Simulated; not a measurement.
**Lattice dynamics of MnS (Pm-3m)**

Wanted: vibrations and spectra of MnS (Pm-3m); the cell is already relaxed.

Main program and level: unnamed code; DFT PBEsol, scalar-relativistic, plane waves, PAW; PAW set soft_1.

## 1. The structure

It takes space group Pm-3m (No. 221, cubic). The conventional cell has a = 2.975 Å, b = 2.975 Å, c = 2.975 Å, α = 90.00°, β = 90.00°, γ = 90.00°. Mn has 8 S at 2.58 Å nearest. Nearest to S lie 8 Mn at 2.58 Å. Farther neighbours and most contacts between anions are not listed.

## 2. Linear response at the zone centre

The cell comes from relaxations at this level that are not shown. The zone centre comes first: it holds the modes that light can see, as far as symmetry allows. No field response is asked, since the mesh shows no gap.

input.yaml reads:

```yaml
crystal:
  lattice:
    - [2.9751512341, 2.9751512341, 0.0]
    - [2.9751512341, 0.0, 2.9751512341]
    - [2.9751512341, 0.0, -2.9751512341]
  atoms:
    - { symbol: Mn, position: [0.5, 0.25, 0.75], spin: 3.53 }
    - { symbol: Mn, position: [0.5, 0.75, 0.25], spin: -3.53 }
    - { symbol: S, position: [0.0, 0.0, 0.0] }
    - { symbol: S, position: [0.0, 0.5, 0.5] }
kpoints:
  mp_grid: { grid: [16, 16, 16] }
hamiltonian:
  xc: pbesol
  pseudopotentials: { kind: paw, paw: { folder: soft_1 }, xc_functional: pbe }
scf:
  occupations: { method: gaussian, width: 0.15 }
output:
  eigenvalues: true
  populations: true
magnetization:
  spin_polarized: true
phonons:
  method: dfpt
```

Command:

```
$ dft run input.yaml --threads 4 --pin off --max-ram 10240MiB --backend cpu --events-out ev --progress --plain --runs-dir out
```

Numbers of over 12 decimals in the logs are rounded to 6 here.

What it wrote:

```text
zone centre: on kpoints.mp_grid the ground state, and the responses unless they are solved on pairs of k-points, stand on 349 of the mesh's 4096 k-points, reduced under 8 symmetry operations, with k and −k counted as one. Each operation leaves every solved displacement unchanged or reverses it
Engine: dft, aarch64-unknown-linux-gnu
Pseudopotentials: kind: paw
Pseudopotential: Mn, paw, valence charge 15, recommended cutoff 420 eV (normal), soft_1/Mn.paw
Pseudopotential: S, paw, valence charge 6, recommended cutoff 420 eV (normal), soft_1/S.paw
Functional definition: PBEsol
  exchange = pbesol_x
  correlation = pbesol_c
Crystal: 4 atoms, lattice volume = 52.669 Å³
Basis set: ecut = 420 eV, 965 PW (Γ), exchange–correlation on 60×60×60 points (8 copies of the dense FFT grid, shifted against one another)
Bands: 30, of which v1, the nominal top of the filled ones, is band 21 counted from 1 (20 counted from 0)
Symmetry: 48 space group operations
Space group: Fm-3m (ITA 225), of the structure as read, at distance tolerance 3.7e-5 Å
Magnetic group: BNS 225.121 (UNI 1623), of the structure as read, at distance tolerance 3.7e-5 Å
k-points: 145 of 4096
Non-local potential: Mn, projectors of the file, l = 0: 3, l = 1: 2, l = 2: 3, l = 3: 1
Non-local potential: S, projectors of the file, l = 0: 2, l = 1: 2, l = 2: 1
PAW form: soft (Blöchl's): semilocal exchange-correlation on the pseudo side does not see the compensation charge
PAW frozen core: Mn, regenerated for the run's functional, and the local potential with it (the file was generated under x = pbe(κ = 0.804, μ = 0.219515), c = pbe(β = 0.066725))
PAW frozen core: S, regenerated for the run's functional, and the local potential with it (the file was generated under x = pbe(κ = 0.804, μ = 0.219515), c = pbe(β = 0.066725))
PAW one-centre angular grid: Mn, 590 points (default); XC on 64 Gauss nodes
PAW one-centre angular grid: S, 110 points (default); XC on 64 Gauss nodes
Initial density: superposition of atomic densities (chi_scale 0.1, normalization cell, long waves kept (reshape's long-wave potential 0.00 eV rms))
Starting moments: Σ|m| = 7.06 μB on 2 of 4 sites
Starting magnetic order: antiferromagnet; a translation exchanges its spin sublattices: spin-degenerate at every k-point
Initial wavefunctions: pseudopotential atomic-orbital guess
Functional: x = pbesol(κ = 0.804, μ = 0.123457), c = pbesol(β = 0.046)
SCF 1 converged in 10 iterations: F = -9507.907671 eV  dr2 = 3.22e-9
  greatest PAW one-centre occupation: 1.000 electrons in one spin orbital (limit 2), on the Mn atom at site 1 (counted from 0), in its partial waves of l = 0
a single point of the input's cell can leave the moments in the input for a lower state (scf.lower_state_search): this run first made a single point of its cell. This run's own SCFs start from the density of the state that the single point found, with the moments in the input. The single point stayed on the moments in the input.
k-points: 349 of 4096 (irreducible under 8 space group operations, time reversal used)
Initial density: read from a saved state, or passed on in memory by an earlier SCF of this step, an earlier step, the calling program or the single point that the run made first
Stability of the state it starts from, as read at its close in the collinear treatment: not read negative (Ritz values of 1 − χ₀K, real part plus size of imaginary part, from 0.66 to 0.89, by its mixing steps under the symmetry group of the SCF that read it); its run was given moments
Starting moments: Σ|m| = 7.06 μB on 2 of 4 sites; this step starts from the density that it was given
iter 1 solved again at ethr=3.60e-7 eV; its pass at ethr=3.10e-3 eV (dr2=1.51e-4 eV) is discarded
SCF iter   1: F=—  HF=-9507.907672 eV  |F-HF|=—  |Δ(HF+E_count)|=         —  Δρ=1.49e-6 (↑1.49e-6 ↓1.49e-6)  dr2=2.09e-9  dr2_m=3.77e-10  M=0.000 μB ∫|m|=6.865 μB  β_m=0.65  ethr=3.60e-7  ⟨swp⟩=3.9  Hψ=76105  notcnv=0
eigensolver tolerance schedule: the retry pair's looser diagonalisation over-reported the residual by 72182.73 of it (diagonalisation noise at an unbounded share of the residual, at the tolerance the schedule requests for it); recorded, not acted on — ethr = c·dr2/N_el stays at c = 1.0e-1
preconditioner: auto → Kerker (q_TF=auto, 2.218 Å⁻¹)  [metal: Δε(μ)=0.008 eV  Ē_g=8.468 eV  σ=0.150 eV  W_gap=0.03  n_scr=14 (ndim 8)  ℏωp=26.1 eV  f_vac=0.000  D(μ)=2.99/eV (n_scr^D=26)]
spin=Collinear: Kerker preconditioning applied to the charge; magnetization (m = ρ↑ − ρ↓) channel mixes plain (no charge-response kernel on spin).
SCF iter   2: F=—  HF=-9507.907671 eV  |F-HF|=—  |Δ(HF+E_count)|=   7.04e-7  Δρ=1.72e-6 (↑1.72e-6 ↓1.72e-6)  dr2=1.12e-9  dr2_m=9.66e-10  M=0.000 μB ∫|m|=6.865 μB  β_m=0.30  ethr=4.98e-12  ⟨swp⟩=4.7  Hψ=28073  notcnv=0
SCF iter   3: F=—  HF=-9507.907671 eV  |F-HF|=—  |Δ(HF+E_count)|=  8.08e-10  Δρ=4.58e-7 (↑4.58e-7 ↓4.58e-7)  dr2=5.36e-11  dr2_m=7.38e-11  M=0.000 μB ∫|m|=6.865 μB  β_m=0.65  ethr=2.67e-12  ⟨swp⟩=2.0  Hψ=16650  notcnv=0
SCF iter   4: F=—  HF=-9507.907671 eV  |F-HF|=—  |Δ(HF+E_count)|=  6.73e-11  Δρ=1.60e-7 (↑1.60e-7 ↓1.60e-7)  dr2=2.98e-11  dr2_m=3.32e-12  M=0.000 μB ∫|m|=6.865 μB  β_m=0.74  ethr=1.00e-12  ⟨swp⟩=2.3  Hψ=14445  notcnv=0
SCF iter   5: F=—  HF=-9507.907671 eV  |F-HF|=—  |Δ(HF+E_count)|=  1.27e-11  Δρ=1.05e-7 (↑1.05e-7 ↓1.05e-7)  dr2=1.30e-11  dr2_m=1.30e-12  M=0.000 μB ∫|m|=6.865 μB  β_m=0.80  ethr=1.00e-12  ⟨swp⟩=1.0  Hψ=10474  notcnv=0
SCF iter   6: F=—  HF=-9507.907671 eV  |F-HF|=—  |Δ(HF+E_count)|=  5.46e-12  Δρ=7.15e-8 (↑7.15e-8 ↓7.15e-8)  dr2=6.02e-12  dr2_m=5.74e-13  M=0.000 μB ∫|m|=6.865 μB  β_m=0.70  ethr=1.00e-12  ⟨swp⟩=1.0  Hψ=10475  notcnv=0
SCF iter   7: F=-9507.907671 eV  HF=-9507.907671 eV  |F-HF|=5.46e-12  |Δ(HF+E_count)|=  1.82e-12  Δρ=3.80e-8 (↑3.80e-8 ↓3.80e-8)  dr2=2.24e-12  dr2_m=7.75e-14  M=0.000 μB ∫|m|=6.865 μB  ethr=1.00e-12  ⟨swp⟩=6.2  Hψ=48484  notcnv=0
SCF 2 converged in 7 iterations: F = -9507.907671 eV  dr2 = 2.24e-12
DFPT response loops at Γ: preconditioner auto → Kerker (q_TF=auto, 2.627 Å⁻¹) (partly filled bands, converged f_vac=0.000); β = 1.00, the filter's whole step (`scf.mixing.beta` (0.30) is not read by the response loops under this deck's `scf.mixing.preconditioner`; to damp them name `kerker` or `kerker_dos`, under which they read `scf.mixing.beta`, and type it under 1.00, their step now; both keys bind the ground state too); Broyden in place of MSR1
SCF converged after 7 iterations
Magnetization: 0.0000 μB (21.0000 up, 21.0000 down)
Absolute magnetization: 6.8649 μB (∫|ρ↑−ρ↓|, with the PAW one-centre terms)
Spin contamination: 3.2258 ħ² per cell (⟨S²⟩ above its minimum at these occupations)
Per-site moments (μB) at R_I (Å): [(3.208293, 1.062830), (-3.208293, 1.062830), (-7.149841740432926e-17, 1.062830), (7.149841740432921e-17, 1.062830)]
Free energy (F): -9507.907671 eV
Harris-Foulkes:  -9507.907671 eV  (|F-HF|=5.46e-12)
Internal energy: -9507.874058 eV  (E = F + TS)
E sigma→0 (E₀):  -9507.890865 eV
Entropy (-TS):   -0.033613 eV (-8.403 meV/atom)
Fermi energy:    14.893752 eV
--- Per-component energies (eV) ---
  E_band       = -404.671129
  E_kinetic    = 850.884613
  E_local      = -4711.701454  (includes V_loc(G=0)·N_el)
  E_nonlocal   = 1002.634903
  E_hartree    = 1814.054574
  E_xc         = -393.274438
  E_vxc        = -444.182331  (∫ρ·V_xc dr)
  E_paw        = -3788.127089  (= ΣΔE_a)
  E_vpaw       = -730.416074  (= ΣTr[D̂ρ^β])
  E_aug_tail   = 0.000192  (compensation charges beyond the density's cutoff)
  E_ewald      = -4282.808559
  E_core_change = 0.463200  (= ΣΔE_core)
  E_smearing   = -0.033613  (= −TS)
  E_closure    = 0.000000  (closes the sum)
  Σ components = -9507.907671   (vs F -9507.907671, Δ=0.00e0)
--- Band table (eV; the first three rows and the last of 698) ---
  k-point 0 ↑: bands = [... 17 lower, 13.0575, 13.8392, 13.8392, 13.8392, 15.5836, 15.5836, 16.5965, 16.5965, ... 5 higher]
  k-point 1 ↑: bands = [... 17 lower, 13.0246, 13.8735, 13.8735, 13.9420, 15.4945, 15.4945, 16.2219, 16.6428, ... 5 higher]
  k-point 2 ↑: bands = [... 17 lower, 12.9238, 13.9289, 13.9645, 13.9645, 15.3192, 15.3192, 15.7847, 16.7163, ... 5 higher]
  k-point 348 ↓: bands = [... 17 lower, 13.0921, 13.7333, 13.7333, 14.9385, 15.0037, 15.8180, 16.0062, 17.4783, ... 5 higher]
--- Phonons (Γ-DFPT): 3 representative perturbations + reference, on 349 of 4096 k-points (Σ response iterations 9) ---
  k mesh reduced under 8 symmetry operations, with k and −k counted as one. Each operation leaves every solved displacement unchanged or reverses it
  ASR residual: 8.240e-5 → 0.000e0 eV/Å²; symmetrization residual: 5.246e-7 eV/Å²
  ASR residual per site (eV/Å²): 8.15e-5 8.24e-5 7.81e-6 7.81e-6
  Γ frequencies (cm⁻¹): 0.00 0.00 0.00 68.68 68.68 68.68 146.67 146.67 146.67 181.36 181.36 181.36
  non-analytic LO–TO correction: not included (Born effective charges unavailable; polar crystals: no LO–TO splitting at Γ)
--- Löwdin populations: 4 sites ---
  site symbol       q [e]    m [muB]
     0     Mn     14.3083     3.4013
     1     Mn     14.3083    -3.4013
     2      S      6.4625     0.0000
     3      S      6.4625     0.0000
  spilling = 0.010916 (of n_electrons = 42.000000)
```

Wall time 1.9 min (4 threads of Arm Neoverse V1, shared host); peak memory 2.6 GiB; 6.9 min of CPU time.

The column dr2 measures how far the density is from self-consistency, as an energy; F and HF (Harris–Foulkes) agree once it is small.

This step gave:

```
absolute magnetization                                  : 6.865 μB
site moments                                            : 3.208, -3.208, -7.15e-17, 7.15e-17 μB
volume per atom                                         : 13.17 Å³
gap on the k-mesh                                       : 0 eV
sum-rule residual before enforcement                    : 8.24e-5 eV/Å²
highest optical mode at the zone centre (no LO-TO term) : 181.4 cm⁻¹
lowest optical zone-centre mode                         : 68.68 cm⁻¹
```

Patterns of degenerate modes are one choice out of their space. Modes at Γ, with each element's share of the kinetic energy:

| mode | frequency (cm⁻¹) | Mn % | S % |
| --- | --- | --- | --- |
| 1 | 0.0 | 63 | 37 |
| 2 | 0.0 | 63 | 37 |
| 3 | 0.0 | 63 | 37 |
| 4 | 68.7 | 37 | 63 |
| 5 | 68.7 | 37 | 63 |
| 6 | 68.7 | 37 | 63 |
| 7 | 146.7 | 100 | 0 |
| 8 | 146.7 | 100 | 0 |
| 9 | 146.7 | 100 | 0 |
| 10 | 181.4 | 0 | 100 |
| 11 | 181.4 | 0 | 100 |
| 12 | 181.4 | 0 | 100 |

Displacements in mode 6 (68.7 cm⁻¹), the largest set to 1:
```
Mn1  0.00 -0.58 -0.14
Mn2  0.00 -0.58 -0.14
S3   0.00  1.00  0.24
S4   0.00  1.00  0.24
```

Displacements in mode 9 (146.7 cm⁻¹), the largest set to 1:
```
Mn1  0.00 -1.00  0.22
Mn2  0.00  1.00 -0.22
S3   0.00  0.00  0.00
S4   0.00  0.00  0.00
```

Before it was imposed, the acoustic sum rule was missed by 8.2e-5 eV/Å². Small misses are needed for a sound result but don't prove that mesh and cutoff are converged. The lowest optical mode is real, 68.7 cm⁻¹.

## 3. Phonons on a q mesh

Stability and thermal properties need the whole zone. Linear response on a 4×4×4 q mesh gives force constants as far as a supercell of that size would.

Changes to input.yaml since step 2:

```diff
@@ -24 +24,8 @@
   method: dfpt
+  qmesh: [4, 4, 4]
+  temperatures: { t_max: 1000, t_step: 50 }
+  qpath:
+    path:
+      - [[0.0, 0.0, 0.0], [0.5, 0.0, 0.0], [1.0, 0.5, 0.5], [0.0, 0.0, 0.0], [1.0, 1.0, 0.0], [0.5, 0.0, 0.0]]
+      - [[1.0, 1.0, 0.0], [1.0, 0.5, 0.5]]
+    npoints: 10
```

What it wrote:

```text
Warning: phonons: the dynamical matrix that this run interpolates holds no multipole term above the dipole-dipole one, and a site of this crystal is no centre of inversion, so its interpolated transverse optical and acoustic branches and sound speeds can stay off near Gamma, and the density of states and the thermodynamics with them. What a run solves at a wave vector of phonons.qpoints, Gamma apart, where the deck admits one, is free of this, and under fd what a larger phonons.supercell samples
[... 7 set-up lines as in the run before ...]
Crystal: 4 atoms, lattice volume = 52.669 Å³
Basis set: ecut = 420 eV, 965 PW (Γ), exchange–correlation on 60×60×60 points (8 copies of the dense FFT grid, shifted against one another)
Bands: 30, of which v1, the nominal top of the filled ones, is band 21 counted from 1 (20 counted from 0)
[... 2 set-up lines as in the run before ...]
Magnetic group: BNS 225.121 (UNI 1623), of the structure as read, at distance tolerance 3.7e-5 Å
k-points: 145 of 4096
[... 8 set-up lines as in the run before ...]
Starting moments: Σ|m| = 7.06 μB on 2 of 4 sites
Starting magnetic order: antiferromagnet; a translation exchanges its spin sublattices: spin-degenerate at every k-point
[... 2 set-up lines as in the run before ...]
SCF 1 converged in 10 iterations: F = -9507.907671 eV  dr2 = 3.22e-9
[...]
NSCF: frozen V_eff on 8192 k-points
NSCF: frozen V_eff on 8192 k-points
phonons.qmesh, q = [0.0000, 0.2500, -0.5000]: its response loops start from zero, take more passes and end by a threshold: the memory limit or budget leaves too little room for the subspace of the ground state's own states beside the solves, or none could be made (phonons.method)
NSCF: frozen V_eff on 8192 k-points
Step stopped at a memory limit. What follows is not a result of the run: it is the report of the last solve that finished, which converged after 8 SCF iterations.
Magnetization: 0.0000 μB (21.0000 up, 21.0000 down)
Absolute magnetization: 6.8649 μB (∫|ρ↑−ρ↓|, with the PAW one-centre terms)
Spin contamination: 3.2258 ħ² per cell (⟨S²⟩ above its minimum at these occupations)
Per-site moments (μB) at R_I (Å): [(3.208292, 1.062830), (-3.208292, 1.062830), (-2.71264941642123e-17, 1.062830), (2.7126494164212224e-17, 1.062830)]
Free energy (F): -9507.907671 eV
Harris-Foulkes:  -9507.907671 eV  (|F-HF|=1.82e-12)
Internal energy: -9507.874058 eV  (E = F + TS)
E sigma→0 (E₀):  -9507.890865 eV
Entropy (-TS):   -0.033613 eV (-8.403 meV/atom)
Fermi energy:    14.893753 eV
--- Per-component energies (eV) ---
  E_band       = -404.671108
  E_kinetic    = 850.884614
  E_local      = -4711.701331  (includes V_loc(G=0)·N_el)
  E_nonlocal   = 1002.634865
  E_hartree    = 1814.054478
  E_xc         = -393.274443
  E_vxc        = -444.182337  (∫ρ·V_xc dr)
  E_paw        = -3788.127074  (= ΣΔE_a)
  E_vpaw       = -730.416060  (= ΣTr[D̂ρ^β])
  E_aug_tail   = 0.000192  (compensation charges beyond the density's cutoff)
  E_ewald      = -4282.808559
  E_core_change = 0.463200  (= ΣΔE_core)
  E_smearing   = -0.033613  (= −TS)
  E_closure    = 0.000000  (closes the sum)
  Σ components = -9507.907671   (vs F -9507.907671, Δ=0.00e0)
--- Band table (eV; the first three rows and the last of 290) ---
  k-point 0 ↑: bands = [... 17 lower, 13.0575, 13.8392, 13.8392, 13.8392, 15.5836, 15.5836, 16.5965, 16.5965, ... 5 higher]
  k-point 1 ↑: bands = [... 17 lower, 13.0246, 13.8735, 13.8735, 13.9420, 15.4945, 15.4945, 16.2219, 16.6428, ... 5 higher]
  k-point 2 ↑: bands = [... 17 lower, 12.9238, 13.9289, 13.9645, 13.9645, 15.3192, 15.3192, 15.7847, 16.7163, ... 5 higher]
  k-point 144 ↓: bands = [... 17 lower, 13.0523, 13.2423, 13.2423, 15.5337, 15.6043, 15.8020, 16.1119, 16.1119, ... 5 higher]
End of that report.
Error: memory limit exceeded: the `dfpt response` phase needs 16.71 GiB against the run's memory maximum of 10.00 GiB; largest carriers: scf state 7.55 GiB, retained responses 2.96 GiB, fixed right-hand sides 2.90 GiB, augmentation at the wavevector 1.03 GiB, frozen projections 0.99 GiB; wavefunction blocks cannot be spilled: a `phonons` calculation is not among those that spill (`scf`, `evaluate`, and `md` and `relax` at a fixed cell)
with nothing else changed it takes a maximum of at least 16.71 GiB, with nothing to spare, and 18.38 GiB leaves up to a tenth: --max-ram 18.38GiB where that set the maximum, else more of the term that did, and with no share typed, where 18.38 GiB is over 0.88 of the host's memory or its container's limit, a share of 0.88 or more that holds the maximum too (--max-ram-frac F), where one does; The budget is ten eleventh [...]
```

Elapsed: 1.6 h, on 4 threads; peak memory 10 GiB.

The run ended with an error after its SCF cycle had converged; no result of it is taken.

The program's message: “memory limit exceeded: the `dfpt response` phase needs 16.71 GiB against the run's memory maximum of 10.00 GiB; largest carriers: scf state 7.55 GiB, retained responses 2.96 GiB, fixed right-hand side …”

## 4. Another isotope

An isotope changes the mass and not the force constants, so no new electronic calculation is needed; the shifts show which modes move this element.

The same force constants with the mass of S changed from 32.060 to 33.968 u (phonopy, no LO-TO term). Both lists are sorted by frequency; levels can cross, so a row need not hold one and the same mode. Modes under 3 cm⁻¹ are left out. Isotope shifts, by row:

| q | rank | natural mass (cm⁻¹) | changed mass (cm⁻¹) |
| --- | --- | --- | --- |
| 0 0 0 | 4 | 68.68 | 67.46 |
| 0 0 0 | 5 | 68.68 | 67.46 |
| 0 0 0 | 6 | 68.68 | 67.46 |
| 0 0 0 | 7 | 146.7 | 146.7 |
| 0 0 0 | 8 | 146.7 | 146.7 |
| 0 0 0 | 9 | 146.7 | 146.7 |
| 0 0 0 | 10 | 181.4 | 176.2 |
| 0 0 0 | 11 | 181.4 | 176.2 |
| 0 0 0 | 12 | 181.4 | 176.2 |

A mode of this element alone would shift by -2.85 %. The highest zone-centre frequency without the field goes from 181.4 to 176.2 cm⁻¹ (-2.9 %). The product of the frequency ratios over all optical modes at Γ is 0.869; the product rule, (m/m′)^(3k/2) (M′/M)^(3/2) with k = 2 such atoms and M the mass of the cell, gives 0.869.

## 5. Results

- space group (within 0.01 Å): Pm-3m
- volume per atom: 13.2 Å³
- electronic character: no gap on this mesh
- highest optical mode at the zone centre (no LO-TO term): 181 cm⁻¹
- lowest optical zone-centre mode: 68.7 cm⁻¹
- imaginary modes at Γ (the only wavevector solved): none
- net magnetic moment of the cell as run: 0 μB

In words: No mode at the zone centre of the cell as run is imaginary. The optical modes at Γ span 69 to 181 cm⁻¹. No dispersion was computed. The highest mode in this list at Γ, 181.4 cm⁻¹, is mostly motion of S (100 % of the kinetic energy). The magnetic order is imposed (antiferromagnetic, q = (0.5, 0.5, 0.5), in the reciprocal basis of the primitive cell) and the runs use its cell of 4 atoms, a multiple of the chemical cell, so that Γ here also holds zone-boundary modes of the chemical cell; it can lower the symmetry of the database entry. The magnetic state is the one that the run reached from its starting moments; a lower one was not ruled out. With no gap, or one that is small against the smearing, the frequencies hang on the k mesh and the smearing, most of all near Kohn anomalies. The PAW files were made for PBE and serve the other functionals too. These are harmonic frequencies at zero temperature: anharmonic shifts, linewidths and thermal expansion are left out.

[Logs are printed without paths, hosts, clocks, repeated set-up lines and the standing remarks that a program may print on its own settings, such as how far it seeks lower states.]

[Hosts, paths, dates, database ids (printed as entryN), source tags and the programs' standing remarks are cut or masked in the printed files.]
